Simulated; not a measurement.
# Lattice dynamics of ScAgSeS (built on the sites of a database entry of ScAgSe2), part 3 of 3

Aim: the vibrations of ScAgSeS (built on the sites of a database entry of ScAgSe2), their spectra, and whether the structure is stable.

DFT LDA, scalar-relativistic, plane waves, PAW.

So far. Step 4 (Tight relaxation): The largest force component left is 0.72 meV/Å and the pressure is -0.002 GPa, within the tolerances set. The cell now holds 18.86 Å³/atom. Step 5 (Zone-centre response): Before it was imposed, the acoustic sum rule was missed by 3.4e-5 eV/Å² and the charge sum rule by 0.0033 e. Small misses are needed for a sound result but don't prove that mesh and cutoff are converged. The relaxed cell has a = 3.720, c = 6.295 Å (conventional setting).

The structure was built from a prototype and need not be the compound's stable phase.

### 6. Phonons on a q mesh (continued)

Frequencies (cm⁻¹) solved at each irreducible wavevector; negative means imaginary. Frequencies by wavevector, by row:

| q in reciprocal lattice units | star | mode 1 | mode 2 | mode 3 | mode 4 | mode 10 | mode 11 | mode 12 |
| --- | --- | --- | --- | --- | --- | --- | --- | --- |
| 0 0 0 | 1 | 0 | 0 | 0 | 61.9 | 219 | 235.1 | 299.5 |
| 0 0.3333 0 | 6 | 39.8 | 53.5 | 77.5 | 109.9 | 221.5 | 257.2 | 306.5 |
| 0.3333 0.3333 0 | 2 | 55.2 | 63 | 78.2 | 135.6 | 250.6 | 255.4 | 275.9 |

Symmetry leaves 3 wavevectors to solve. The lowest mode among them, the acoustic zeros apart, lies at q = (0, 0.333, 0) and is real, 39.8 cm⁻¹.

### 7. Isotope substitution, element Ag, natural mass 107.868 amu

An isotope changes the mass and not the force constants, so no new electronic calculation is needed; the shifts show which modes move this element.

The same force constants with the mass of Ag changed from 107.868 to 108.905 u (phonopy, no LO-TO term). Both lists are sorted by frequency; levels can cross, so a row need not hold one and the same mode. Modes under 3 cm⁻¹ are left out. Isotope shifts, by row:

| q | rank | natural mass (cm⁻¹) | changed mass (cm⁻¹) |
| --- | --- | --- | --- |
| 0 0 0 | 4 | 61.87 | 61.69 |
| 0 0 0 | 5 | 61.87 | 61.69 |
| 0 0 0 | 6 | 126.8 | 126.4 |
| 0 0 0 | 7 | 162.2 | 162.2 |
| 0 0 0 | 8 | 162.2 | 162.2 |
| 0 0 0 | 9 | 219 | 219 |
| 0 0 0 | 10 | 219 | 219 |
| 0 0 0 | 11 | 235.1 | 235 |
| 0 0 0 | 12 | 299.5 | 299.5 |
| 0 0.3333 0 | 1 | 39.82 | 39.65 |
| 0 0.3333 0 | 2 | 53.55 | 53.35 |
| 0 0.3333 0 | 3 | 77.45 | 77.12 |
| 0 0.3333 0 | 4 | 109.9 | 109.9 |
| 0 0.3333 0 | 5 | 114.4 | 114.3 |
| 0 0.3333 0 | 6 | 155.1 | 155 |
| 0 0.3333 0 | 7 | 165.3 | 165.3 |
| 0 0.3333 0 | 8 | 208 | 208 |
| 0 0.3333 0 | 9 | 217.8 | 217.8 |
| 0 0.3333 0 | 10 | 221.5 | 221.5 |
| 0 0.3333 0 | 11 | 257.1 | 257.1 |
| 0 0.3333 0 | 12 | 306.5 | 306.5 |
| 0.3333 0.3333 0 | 1 | 55.16 | 54.92 |
| 0.3333 0.3333 0 | 2 | 62.97 | 62.68 |
| 0.3333 0.3333 0 | 3 | 78.15 | 77.81 |
| 0.3333 0.3333 0 | 4 | 135.6 | 135.6 |
| 0.3333 0.3333 0 | 5 | 140.9 | 140.8 |
| 0.3333 0.3333 0 | 6 | 152.9 | 152.9 |
| 0.3333 0.3333 0 | 7 | 197 | 197 |
| 0.3333 0.3333 0 | 8 | 211.7 | 211.7 |
| 0.3333 0.3333 0 | 9 | 217 | 217 |
| 0.3333 0.3333 0 | 10 | 250.6 | 250.6 |
| 0.3333 0.3333 0 | 11 | 255.4 | 255.4 |
| 0.3333 0.3333 0 | 12 | 275.9 | 275.9 |

A mode of this element alone would shift by -0.48 %. The highest zone-centre frequency without the field goes from 299.5 to 299.5 cm⁻¹ (-0.0 %). The product of the frequency ratios over all optical modes at Γ is 0.991; the product rule, (m/m′)^(3k/2) (M′/M)^(3/2) with k = 1 such atoms and M the mass of the cell, gives 0.992.

### 8. Isotope substitution, element S, natural mass 32.06 amu

The same for S, from 32.06 to 33.97 u.

A mode of this element alone would shift by -2.85 %. The highest zone-centre frequency without the field goes from 299.5 to 296.4 cm⁻¹ (-1.1 %). The product of the frequency ratios over all optical modes at Γ is 0.927; the product rule, (m/m′)^(3k/2) (M′/M)^(3/2) with k = 1 such atoms and M the mass of the cell, gives 0.927.

### 9. Another isotope, element Se, natural mass 78.971 amu

The same for Se, from 78.97 to 81.92 u.

The same force constants with the mass of Se changed from 78.971 to 81.917 u (phonopy, no LO-TO term). Both lists are sorted by frequency; levels can cross, so a row need not hold one and the same mode. Modes under 3 cm⁻¹ are left out. Isotope shifts, by row:

| q | rank | natural mass (cm⁻¹) | changed mass (cm⁻¹) |
| --- | --- | --- | --- |
| 0 0 0 | 4 | 61.87 | 61.7 |
| 0 0 0 | 5 | 61.87 | 61.7 |
| 0 0 0 | 6 | 126.8 | 126.1 |
| 0 0 0 | 7 | 162.2 | 160.6 |
| 0 0 0 | 8 | 162.2 | 160.6 |
| 0 0 0 | 9 | 219 | 219 |
| 0 0 0 | 10 | 219 | 219 |
| 0 0 0 | 11 | 235.1 | 233.4 |
| 0 0 0 | 12 | 299.5 | 299.4 |
| 0 0.3333 0 | 1 | 39.82 | 39.76 |
| 0 0.3333 0 | 2 | 53.55 | 53.42 |
| 0 0.3333 0 | 3 | 77.45 | 77.37 |
| 0 0.3333 0 | 4 | 109.9 | 109 |
| 0 0.3333 0 | 5 | 114.4 | 113.3 |
| 0 0.3333 0 | 6 | 155.1 | 153.2 |
| 0 0.3333 0 | 7 | 165.3 | 164 |
| 0 0.3333 0 | 8 | 208 | 206.9 |
| 0 0.3333 0 | 9 | 217.8 | 216.7 |
| 0 0.3333 0 | 10 | 221.5 | 221.5 |
| 0 0.3333 0 | 11 | 257.1 | 257 |
| 0 0.3333 0 | 12 | 306.5 | 306.4 |
| 0.3333 0.3333 0 | 1 | 55.16 | 55.07 |
| 0.3333 0.3333 0 | 2 | 62.97 | 62.95 |
| 0.3333 0.3333 0 | 3 | 78.15 | 78.05 |
| 0.3333 0.3333 0 | 4 | 135.6 | 134.5 |
| 0.3333 0.3333 0 | 5 | 140.9 | 138.8 |
| 0.3333 0.3333 0 | 6 | 152.9 | 150.8 |
| 0.3333 0.3333 0 | 7 | 197 | 196.3 |
| 0.3333 0.3333 0 | 8 | 211.7 | 209.9 |
| 0.3333 0.3333 0 | 9 | 217 | 216.6 |
| 0.3333 0.3333 0 | 10 | 250.6 | 250.5 |
| 0.3333 0.3333 0 | 11 | 255.4 | 255.4 |
| 0.3333 0.3333 0 | 12 | 275.9 | 275.9 |

A mode of this element alone would shift by -1.81 %. The highest zone-centre frequency without the field goes from 299.5 to 299.4 cm⁻¹ (-0.0 %). The product of the frequency ratios over all optical modes at Γ is 0.962; the product rule, (m/m′)^(3k/2) (M′/M)^(3/2) with k = 1 such atoms and M the mass of the cell, gives 0.962.

### 10. Outcome

| Quantity | Value |
| --- | --- |
| space group after relaxation (within 0.01 Å) | P3m1 |
| volume per atom | 18.9 Å³ |
| gap on the k-mesh | 0.381 eV |
| highest optical mode at the zone centre (no LO-TO term) | 300 cm⁻¹ |
| top of the zone-centre spectrum with the field | 336 cm⁻¹ |
| lowest optical zone-centre mode | 61.9 cm⁻¹ |
| mean high-frequency dielectric constant | 14.5 |
| mean static dielectric constant | 28.0 |
| largest Born charge (third of the trace) | 4.33 e |
| lowest mode on the q mesh (acoustic modes at Γ apart) | 39.8 cm⁻¹ |
| imaginary modes on the 3×3×1 q mesh | none |

**Reading.** The structure is a minimum as far as tested: no mode is imaginary at the 3 irreducible wavevectors of the 3×3×1 mesh, and the softest away from the acoustic zeros lies at 40 cm⁻¹. Without the field, the optical modes at Γ span 62 to 300 cm⁻¹. With the macroscopic field of the longitudinal modes the top of the zone-centre spectrum lies at 336 cm⁻¹, against 300 cm⁻¹ without it. Lattice motion raises the mean dielectric constant from 14.55 to 28.03. The strongest infrared line is at 219 cm⁻¹. With the field response the log warns that the k mesh is coarse for the force constants too, so the frequencies may not be converged. The q mesh is too sparse to interpolate, so only the solved wavevectors are given. The program warns that the interpolation holds no quadrupole term, so branches close to Γ can be off in this crystal. The starting cell was built on a prototype and not taken from a measurement, so the phase need not exist. These are harmonic frequencies at zero temperature: anharmonic shifts, linewidths and thermal expansion are left out.

Wall times in the study that this comes from, which may hold more runs than are used here (LDA, ScAgSeS, 4 atoms, cutoff 420 eV), all on 8 threads of Arm Neoverse V2, shared host:

| run | k-mesh | q-mesh | runs | wall time |
| --- | --- | --- | --- | --- |
| SCF | 6×6×4 | – | 1 | 0.82 s |
| cell relaxation | 6×6×4 | – | 1 | 4.4 s |
| cell relaxation | 9×9×6 | – | 2 | 3.7 to 11 s each |
| DFPT phonons | 9×9×6 | – | 1 | 95 s |
| DFPT phonons | 9×9×6 | 3×3×1 | 1 | 4 min |

[Hosts, paths, dates, database ids (printed as entryN), source tags and the programs' standing remarks are cut or masked in the printed files.]
